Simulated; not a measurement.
## Si on Ti(0001): change of the work function

Wanted: Δφ(θ) for Si/Ti(0001), starting from the fcc site.

Program: an electronic-structure code. Level of theory: plane-wave DFT, PBE, built-in PAW. Results are calculated unless marked as measured.

This is a report of a sequence of runs, with most program output left out.

## 1. Starting point

The cell holds 4 atoms: 4 Ti. Cell: a = 2.950 Å, b = 2.950 Å, c = 25.027 Å, α = 90.0°, β = 90.0°, γ = 60.0°. Vacuum lies along c.

Coordinates:

```cif
data_structure
_symmetry_space_group_name_H-M 'P 1'
_symmetry_Int_Tables_number 1
_cell_length_a 2.9500
_cell_length_b 2.9500
_cell_length_c 25.0269
_cell_angle_alpha 90.000
_cell_angle_beta 90.000
_cell_angle_gamma 60.000
_cell_volume 188.62
loop_
_atom_site_label
_atom_site_type_symbol
_atom_site_fract_x
_atom_site_fract_y
_atom_site_fract_z
_atom_site_occupancy
Ti1 Ti 0.66667 0.66667 0.35961 1
Ti2 Ti 0.00000 0.00000 0.45320 1
Ti3 Ti 0.66667 0.66667 0.54680 1
Ti4 Ti 0.00000 0.00000 0.64039 1
```

## 2. The clean slab

The bare slab comes first, as the zero from which every change is counted. The two lowest layers are held at bulk places and the upper ones relax. The dipole correction removes the false field that a one-sided slab makes across the periodic vacuum, so each face gets a flat vacuum level of its own.

Contents of input.yaml:

```yaml
crystal:
  lattice:
    - [2.95, 0.0, 0.0]
    - [1.475, 2.5547749412, 0.0]
    - [0.0, 0.0, 25.0269]
  atoms:
    - { symbol: Ti, position: [0.6666666667, 0.6666666667, 0.3596130564] }
    - { symbol: Ti, position: [0.0, 0.0, 0.4532043521] }
    - { symbol: Ti, position: [0.6666666667, 0.6666666667, 0.5467956479] }
    - { symbol: Ti, position: [0.0, 0.0, 0.6403869436] }
kpoints:
  mp_grid: { grid: [12, 12, 1] }
hamiltonian:
  xc: pbe
scf:
  occupations: { method: fermi_dirac, width: 0.1 }
  convergence: { dr2_threshold: 1.0e-08 }
efield:
  axis: 3
  dipole_correction: true
  ramp_position: 0.97
  ramp_width: 0.06
relax:
  f_tol: 0.02
  max_steps: 60
  constraints: [{ sites: [0, 1] }]
output:
  write_potential: true
  write_density: true
  volumetric_format: npy
```

Launch:

```console
$ dft run input.yaml --threads 4 --pin off --max-ram 16384MiB --backend cpu --events-out ev --progress --plain --runs-dir out
```

Run time: 9.1 s. Hardware: 4 threads of Arm Neoverse V2, shared host; peak memory 0.48 GiB; 31 s of CPU time.

Step by step:

| step | energy less that of the first step (eV) | largest force component (eV/Å) |
| --- | --- | --- |
| 1 | 0.0000 | 0.6136 |
| 2 | -0.0393 | 0.4318 |
| 3 | -0.0561 | 0.0119 |

Forces are held to the 6 operations that the run works with; a distortion that breaks them can't arise in this run.

The atoms that moved most (Å):

| atom | dx | dy | dz | length |
| --- | --- | --- | --- | --- |
| Ti4 | 0.000 | 0.000 | -0.106 | 0.106 |
| Ti3 | 0.000 | 0.000 | 0.068 | 0.068 |

The relaxed structure:

```xyz
4
Lattice="2.9500 0.0000 0.0000 1.4750 2.5548 0.0000 0.0000 0.0000 25.0269" Properties=species:S:1:pos:R:3
Ti    2.9500    1.7032    9.0000
Ti    0.0000    0.0000   11.3423
Ti    2.9500    1.7032   13.7526
Ti    0.0000    0.0000   15.9213
```

This step gave:

| Property | Result |
| --- | --- |
| energy at zero smearing | -9996.7499 eV |
| work function, upper face | 4.373 eV |
| work function, lower face | 4.423 eV |
| dipole along the normal | 0.002103 e·Å |
| step between the vacuum levels | -0.05050 eV |

Running mean over 2.342 Å of the planar mean; the ramp of the sawtooth is left out. Electron's electrostatic potential energy less the Fermi level against z:

z (Å), electron's electrostatic potential energy less the Fermi level (eV) and a bar from the least value:
```
      3.5       4.42 ##############################
      4.0       4.42 ##############################
      4.5       4.42 ##############################
      5.0       4.40 ##############################
      5.5       4.36 ##############################
      6.0       4.24 ##############################
      6.5       3.89 #############################
      7.0       2.89 ##########################
      7.5       0.39 ####################
      8.0      -3.13 ###########
      8.5      -5.88 ####
      9.0      -6.74 ##
      9.5      -6.71 ##
     10.0      -6.59 ###
     10.5      -6.56 ###
     11.0      -6.58 ###
     11.5      -6.56 ###
     12.0      -6.38 ###
     12.5      -6.24 ####
     13.0      -6.32 ###
     13.5      -6.57 ###
     14.0      -6.94 ##
     14.5      -7.53 
     15.0      -7.68 
     15.5      -7.32 #
     16.0      -6.81 ##
     16.5      -5.57 #####
     17.0      -2.61 #############
     17.5       0.85 #####################
     18.0       3.07 ###########################
     18.5       3.92 #############################
     19.0       4.22 #############################
     19.5       4.32 ##############################
     20.0       4.36 ##############################
     20.5       4.37 ##############################
     21.0       4.37 ##############################
     21.5       4.37 ##############################
```

The relaxation took 3 steps and lowered the energy by 0.056 eV; the largest force on the free atoms ends at 0.012 eV/Å.

The work function of the upper face is 4.37 eV.

## 3. Adsorbate added, k-mesh 4×4×1, coverage 0.111 ML

System of this step: Si/Ti(0001). The cell holds 37 atoms: 36 Ti and 1 Si. Cell: a = 8.850 Å, b = 8.850 Å, c = 27.133 Å, α = 90.0°, β = 90.0°, γ = 60.0°. Vacuum lies along c.

The clean slab as it ended is repeated in the plane and the adsorbate is set on one face; the cell's size fixes the coverage, and the k-mesh shrinks with it to keep the sampling density about even. Adsorbate and upper layers relax, since the dipole depends on the height.

Contents of input.yaml:

```yaml
crystal:
  lattice:
    - [8.8500000001, 0.0, 0.0]
    - [4.425, 7.6643248235, 0.0]
    - [0.0, 0.0, 27.132731378]
  atoms:
    - { symbol: Ti, position: [0.2222222222, 0.2222222222, 0.3317026905] }
    - { symbol: Ti, position: [0.0, 0.0, 0.4180301585] }
    - { symbol: Ti, position: [0.2222222222, 0.2222222222, 0.5068639703] }
    - { symbol: Ti, position: [0.0, 0.0, 0.5867923362] }
    - { symbol: Ti, position: [0.2222222222, 0.5555555556, 0.3317026905] }
    - { symbol: Ti, position: [0.0, 0.3333333333, 0.4180301585] }
    - { symbol: Ti, position: [0.2222222222, 0.5555555556, 0.5068639703] }
    - { symbol: Ti, position: [0.0, 0.3333333333, 0.5867923362] }
[... 25 atom lines left out ...]
    - { symbol: Ti, position: [0.6666666667, 0.6666666667, 0.4180301585] }
    - { symbol: Ti, position: [0.8888888889, 0.8888888889, 0.5068639703] }
    - { symbol: Ti, position: [0.6666666667, 0.6666666667, 0.5867923362] }
    - { symbol: Si, position: [0.1111111111, 0.1111111111, 0.6682973095] }
kpoints:
  mp_grid: { grid: [4, 4, 1] }
hamiltonian:
  xc: pbe
scf:
  occupations: { method: fermi_dirac, width: 0.1 }
  convergence: { dr2_threshold: 1.0e-08 }
efield:
  axis: 3
  dipole_correction: true
  ramp_position: 0.97
  ramp_width: 0.06
relax:
  f_tol: 0.02
  max_steps: 60
  constraints:
    - { sites: [0, 1, 4, 5, 8, 9, 12, 13, 16, 17, 20, 21, 24, 25, 28, 29, 32, 33] }
output:
  write_potential: true
  write_density: true
  volumetric_format: npy
```

Run time: 11 min. Hardware: 4 threads; peak memory 7.8 GiB; 31 min of CPU time.

The steps of the relaxation:

| step | energy less that of the first step (eV) | largest force component (eV/Å) |
| --- | --- | --- |
| 1 | 0.0000 | 1.7901 |
| 2 | -0.3597 | 0.7464 |
| 3 | -0.4404 | 0.2157 |
| 4 | -0.4560 | 0.0319 |
| 5 | -0.4569 | 0.0234 |
| 6 | -0.4578 | 0.0079 |

Forces are held to the 6 operations that the run works with; a distortion that breaks them can't arise in this run.

The atoms that moved most (Å):

| atom | dx | dy | dz | length |
| --- | --- | --- | --- | --- |
| Si37 | 0.000 | 0.000 | -0.430 | 0.430 |
| Ti20 | -0.053 | -0.031 | 0.089 | 0.109 |
| Ti32 | 0.053 | -0.031 | 0.089 | 0.109 |
| Ti24 | 0.000 | 0.062 | 0.089 | 0.109 |
| Ti19 | 0.002 | 0.001 | 0.066 | 0.066 |
| Ti7 | -0.002 | 0.001 | 0.066 | 0.066 |
| Ti15 | 0.000 | -0.002 | 0.066 | 0.066 |
| Ti4 | -0.012 | -0.007 | -0.063 | 0.065 |

The relaxed structure:

```xyz
37
Lattice="8.8500 0.0000 0.0000 4.4250 7.6643 0.0000 0.0000 0.0000 27.1327" Properties=species:S:1:pos:R:3
Ti    2.9500    1.7032    9.0000
Ti    0.0000    0.0000   11.3423
Ti    2.9757    1.7180   13.7054
Ti   -0.0122   -0.0070   15.8580
Ti    4.4250    4.2580    9.0000
Ti    1.4750    2.5548   11.3423
Ti    4.4233    4.2589   13.8186
Ti    1.4750    2.5688   15.8580
Ti    5.9000    6.8127    9.0000
Ti    2.9500    5.1095   11.3423
Ti    5.9000    6.7831   13.7054
Ti    2.9134    5.1307   15.9458
Ti    5.9000    1.7032    9.0000
Ti    2.9500    0.0000   11.3423
Ti    5.9000    1.7013   13.8186
Ti    2.9622   -0.0070   15.8580
Ti    7.3750    4.2580    9.0000
Ti    4.4250    2.5548   11.3423
Ti    7.3767    4.2589   13.8186
Ti    4.3717    2.5240   16.0107
Ti    8.8500    6.8127    9.0000
Ti    5.9000    5.1095   11.3423
Ti    8.8808    6.7950   13.7004
Ti    5.9000    5.1711   16.0107
Ti    8.8500    1.7032    9.0000
Ti    5.9000    0.0000   11.3423
Ti    8.8243    1.7180   13.7054
Ti    5.9000   -0.0423   15.9458
Ti   10.3250    4.2580    9.0000
Ti    7.3750    2.5548   11.3423
Ti   10.3250    4.2935   13.7004
Ti    7.4283    2.5240   16.0107
Ti   11.8000    6.8127    9.0000
Ti    8.8500    5.1095   11.3423
Ti   11.7692    6.7950   13.7004
Ti    8.8866    5.1307   15.9458
Si    1.4750    0.8516   17.7024
```

Numbers from this step:

```yaml
energy_at_zero_smearing: -90606.9084 eV
work_function_upper_face: 4.558 eV
work_function_lower_face: 4.412 eV
dipole_along_the_normal: -0.05472 e·Å
step_between_the_vacuum_levels: 0.1460 eV
```

Running mean over 2.342 Å of the planar mean; the ramp of the sawtooth is left out. The electron's electrostatic potential energy less the Fermi level by z:

| z (Å) | electron's electrostatic potential energy less the Fermi level (eV) |
| --- | --- |
| 4 | 4.41 |
| 5 | 4.39 |
| 6 | 4.23 |
| 7 | 2.88 |
| 8 | -3.13 |
| 9 | -6.74 |
| 10 | -6.59 |
| 11 | -6.58 |
| 12 | -6.43 |
| 13 | -6.36 |
| 14 | -6.88 |
| 15 | -7.48 |
| 16 | -6.85 |
| 17 | -3.46 |
| 18 | 2.09 |
| 19 | 3.87 |
| 20 | 4.49 |
| 21 | 4.55 |
| 22 | 4.56 |
| 23 | 4.56 |
| 24 | 4.56 |

The relaxation took 6 steps and lowered the energy by 0.46 eV; the largest force on the free atoms ends at 0.0079 eV/Å.

The covered face has 4.56 eV, +0.19 eV against the clean one; the bare back face has moved by -0.01 eV, a measure of how thin the slab is.

## 4. The covered slab, k-mesh 6×6×1, coverage 0.25 ML

System of this step: Si/Ti(0001). The cell holds 17 atoms: 16 Ti and 1 Si. Cell: a = 5.900 Å, b = 5.900 Å, c = 27.133 Å, α = 90.0°, β = 90.0°, γ = 60.0°. Vacuum lies along c.

Another coverage, to see how the dipoles act on each other as their distance changes.

Contents of input.yaml:

```yaml
crystal:
  lattice:
    - [5.9, 0.0, 0.0]
    - [2.95, 5.1095498824, 0.0]
    - [0.0, 0.0, 27.132731378]
  atoms:
    - { symbol: Ti, position: [0.3333333333, 0.3333333333, 0.3317026905] }
    - { symbol: Ti, position: [0.0, 0.0, 0.4180301585] }
    - { symbol: Ti, position: [0.3333333333, 0.3333333333, 0.5068639703] }
    - { symbol: Ti, position: [0.0, 0.0, 0.5867923362] }
    - { symbol: Ti, position: [0.3333333333, 0.8333333333, 0.3317026905] }
    - { symbol: Ti, position: [0.0, 0.5, 0.4180301585] }
    - { symbol: Ti, position: [0.3333333333, 0.8333333333, 0.5068639703] }
    - { symbol: Ti, position: [0.0, 0.5, 0.5867923362] }
    - { symbol: Ti, position: [0.8333333333, 0.3333333333, 0.3317026905] }
    - { symbol: Ti, position: [0.5, 0.0, 0.4180301585] }
    - { symbol: Ti, position: [0.8333333333, 0.3333333333, 0.5068639703] }
    - { symbol: Ti, position: [0.5, 0.0, 0.5867923362] }
    - { symbol: Ti, position: [0.8333333333, 0.8333333333, 0.3317026905] }
    - { symbol: Ti, position: [0.5, 0.5, 0.4180301585] }
    - { symbol: Ti, position: [0.8333333333, 0.8333333333, 0.5068639703] }
    - { symbol: Ti, position: [0.5, 0.5, 0.5867923362] }
    - { symbol: Si, position: [0.1666666667, 0.1666666667, 0.6682973095] }
kpoints:
  mp_grid: { grid: [6, 6, 1] }
hamiltonian:
  xc: pbe
scf:
  occupations: { method: fermi_dirac, width: 0.1 }
  convergence: { dr2_threshold: 1.0e-08 }
efield:
  axis: 3
  dipole_correction: true
  ramp_position: 0.97
  ramp_width: 0.06
relax:
  f_tol: 0.02
  max_steps: 60
  constraints: [{ sites: [0, 1, 4, 5, 8, 9, 12, 13] }]
output:
  dos: { projected: true, e_range: [-8, 4] }
  write_potential: true
  write_density: true
  volumetric_format: npy
  elf: true
```

Wall time 75 s (4 threads); peak memory 2.3 GiB; 4.9 min of CPU time.

The steps of the relaxation:

| step | energy less that of the first step (eV) | largest force component (eV/Å) |
| --- | --- | --- |
| 1 | 0.0000 | 1.8039 |
| 2 | -0.4237 | 0.6234 |
| 3 | -0.4706 | 0.2786 |
| 4 | -0.4783 | 0.0180 |

Forces are held to the 6 operations that the run works with; a distortion that breaks them can't arise in this run.

The atoms that moved most (Å):

| atom | dx | dy | dz | length |
| --- | --- | --- | --- | --- |
| Si17 | 0.000 | 0.000 | -0.348 | 0.348 |
| Ti16 | 0.000 | 0.000 | 0.191 | 0.191 |
| Ti15 | 0.000 | 0.000 | -0.071 | 0.071 |
| Ti3 | 0.040 | 0.023 | -0.010 | 0.047 |
| Ti11 | -0.040 | 0.023 | -0.010 | 0.047 |
| Ti7 | 0.000 | -0.046 | -0.010 | 0.047 |
| Ti12 | -0.020 | 0.011 | -0.014 | 0.026 |
| Ti4 | 0.020 | 0.011 | -0.014 | 0.026 |

Final coordinates:

```
Ti Si
1.0
     5.90000    0.00000    0.00000
     2.95000    5.10955    0.00000
     0.00000    0.00000   27.13273
Ti Si
16 1
Cartesian
  2.9500 1.7032 9.0000
  0.0000 0.0000 11.3423
  2.9898 1.7262 13.7429
  0.0195 0.0113 15.9076
  4.4250 4.2580 9.0000
  1.4750 2.5548 11.3423
  4.4250 4.2120 13.7429
  1.4750 2.5322 15.9076
  5.9000 1.7032 9.0000
  2.9500 0.0000 11.3423
  5.8602 1.7262 13.7429
  2.9305 0.0113 15.9076
  7.3750 4.2580 9.0000
  4.4250 2.5548 11.3423
  7.3750 4.2580 13.6820
  4.4250 2.5548 16.1122
  1.4750 0.8516 17.7850
```

This step gave:

| Quantity | Value |
| --- | --- |
| energy at zero smearing | -40623.1563 eV |
| work function, upper face | 4.952 eV |
| work function, lower face | 4.411 eV |
| dipole along the normal | -0.09016 e·Å |
| step between the vacuum levels | 0.5412 eV |

The density of states has structure finer than the step of the table below, so its rows give means over 0.2 eV, whole bins alone (the curve runs from -8 to 0.78 eV). Peaks (eV: height): -6.74: 36.3, -1.86: 47.0, -1.14: 45.7, -0.72: 90.0, 0.06: 39.2, 0.36: 46.2, 0.69: 43.4.

The density of states by energy, zero at the Fermi level; means over each step:

| energy (eV) | density of states (states/eV a cell) |
| --- | --- |
| -7.2 | 0 |
| -7.0 | 1.17 |
| -6.8 | 10.8 |
| -6.6 | 0.00788 |
| -6.4 | 0 |
| -6.2 | 0 |
| -6.0 | 0 |
| -5.8 | 0 |
| -5.6 | 0.352 |
| -5.4 | 1.23 |
| -5.2 | 1.24 |
| -5.0 | 1.25 |
| -4.8 | 1.27 |
| -4.6 | 1.43 |
| -4.4 | 3.47 |
| -4.2 | 2.19 |
| -4.0 | 3.17 |
| -3.8 | 3.08 |
| -3.6 | 4.33 |
| -3.4 | 3.02 |
| -3.2 | 4.06 |
| -3.0 | 7.44 |
| -2.8 | 8.65 |
| -2.6 | 5.87 |
| -2.4 | 15.9 |
| -2.2 | 15.9 |
| -2.0 | 17.6 |
| -1.8 | 23.2 |
| -1.6 | 19.8 |
| -1.4 | 17.3 |
| -1.2 | 25.8 |
| -1.0 | 22.4 |
| -0.8 | 34.0 |
| -0.6 | 22.9 |
| -0.4 | 25.1 |
| -0.2 | 23.7 |
| 0.0 | 27.6 |
| 0.2 | 33.1 |
| 0.4 | 37.3 |
| 0.6 | 31.7 |

Projected DOS per atom over height of the atomic layer and energy from the Fermi level. Layers: Ti4 Ti4 Ti4 Ti4 Si from below.

Ten even steps from '_' (0.00 states/eV) to '@' (2.72 states/eV), each cell a mean:
```
@@**++**..
@@++++##::
##--======
++++++++==
**++++++**
----======
--====----
::====--::
....::....
........__
__________
__________
__________
__________
__________
__________
__________
__________
________##
________==
__________
__________
```
Columns: height of the atomic layer (Å) from 9 to 17.8 (not evenly spaced); rows upwards: energy from the Fermi level (eV) from -7.96 to 0.745.

Electrostatic potential energy in the ca plane at fractional y = 0.000, with atoms of Ti within 0.2 Å of it. With pseudopotentials it is smooth inside the atoms' cores, unlike the true potential.

Ten even steps from '0' (-35 eV) to '9' (7 eV), each cell a mean:
```
89986200048999998400026899999999999999999999
88888521368888888632258999999999999999999999
66788866788876688876788999999999999999999999
45789888898764578988889999999999999999999999
55789887888865678887889999999999999999999999
77888644578877788754478999999999999999999999
88887300158888888510037899999999999999999999
99986100047999997300016899999999999999999999
89986200048999997400026899999999999999999999
88888521368888888631257888999999999999999999
66788866788876788876688777899999999999999999
45789988899865578888888756789999999999999999
55789887889875678887888766899999999999999999
77888644578887788753468878899999999999999999
88887300158988888510037889999999999999999999
99986100047999997300016899999999999999999999
```
Columns run along c (16.0 Å, from fractional 0.33 to 0.92 of the cell; values clipped at the 3rd and 97th percentile), rows up along a (5.9 Å). Atoms in or near the plane, at fractional coordinates: Ti at (0.42, 0.00), Ti at (0.59, 0.00), Ti at (0.42, 0.50), Ti at (0.59, 0.50).

Valence density in the ca plane at fractional y = 0.000, with atoms of Ti within 0.2 Å of it. It is the smooth field of the valence electrons, not physical close to the nuclei.

Ten steps, logarithmic in the rise over the least value, from '0' (0.00 × 1e0 e/Å³) to '9' (9.85 × 1e0 e/Å³), each cell a mean:
```
22223699852222222589962100000000000000000000
22222467532222222357641000000000000000000000
33222233222233322223321000000000000000000000
44322222222234322222211000000000000000000000
43222222222234322222211000000000000000000000
22222355422223222245421000000000000000000000
22223588742222222478852100000000000000000000
22223799852222223589973110000000000000000000
22223699852222222589963211100000000000000000
22222467532222222367642222110000000000000000
33222233222223322233333332210000000000000000
44322222222233322222223333211000000000000000
43222222222223322222223333210000000000000000
22222355422222222245532222210000000000000000
22223588742222222478853221100000000000000000
22223799852222223589973111000000000000000000
```
Columns run along c (16.0 Å, from fractional 0.33 to 0.92 of the cell), rows up along a (5.9 Å). Atoms in or near the plane, at fractional coordinates: Ti at (0.42, 0.00), Ti at (0.59, 0.00), Ti at (0.42, 0.50), Ti at (0.59, 0.50).

ELF in the ca plane at fractional y = 0.000, with atoms of Ti within 0.2 Å of it. It is the smooth field of the valence electrons, not physical close to the nuclei.

Ten even steps from '0' (0.00) to '9' (0.89), each cell a mean:
```
56642553632566763363551023321100000000000000
22331256412322343145520011100000000000000000
21133212123112113212112210000000000000000000
32125432344113213433344321000000000000000000
22124321233112113322223211000000000000000000
11232133213211223123311111000000000000000000
34541466622444553266641012111000000000000000
67742631642577873461461134443210000000000000
56642553632566773363551367775421000000000000
22332256412322343146523689987642000000000000
21133212123211113212236899998752100000000000
32125432354112113432368999999753100000000000
22124321234211113321247899999753100000000000
11232134213311223124324789998642100000000000
34541466622444553265642578886531000000000000
67742631642578873450361246654310000000000000
```
Columns run along c (16.0 Å, from fractional 0.33 to 0.92 of the cell), rows up along a (5.9 Å). Atoms in or near the plane, at fractional coordinates: Ti at (0.42, 0.00), Ti at (0.59, 0.00), Ti at (0.42, 0.50), Ti at (0.59, 0.50).

The relaxation took 4 steps and lowered the energy by 0.48 eV; the largest force on the free atoms ends at 0.018 eV/Å.

By hand: a sheet of dipoles makes a step −p/(ε₀A) in the electron's potential. With e/ε₀ = 180.95 V·Å, p = -0.09016 e·Å and A = 30.15 Å², that is −180.95 × (-0.09016) / 30.15 = +0.541 eV, and the two vacuum levels of the run differ by +0.541 eV.

The covered face has 4.95 eV, +0.58 eV against the clean one; the bare back face has moved by -0.01 eV, a measure of how thin the slab is.

[end of part 1 of 2]

[Logs are printed without paths, hosts, clocks, repeated set-up lines and the standing remarks that a program may print on its own settings, such as how far it seeks lower states.]

[Hosts, paths, dates, database ids (printed as entryN), source tags and the programs' standing remarks are cut or masked in the printed files.]

[Maps of the electrostatic potential energy from the program leave out the sawtooth potential of an applied field or a dipole correction, so their vacuum need not be flat; planar profiles and work functions include it.]

[The density of states shown here was stored with 400 of the rows of the run's finer table, so its peaks can read low, often by over a quarter, or be missed, and its means over a window can be off by a tenth or more.]
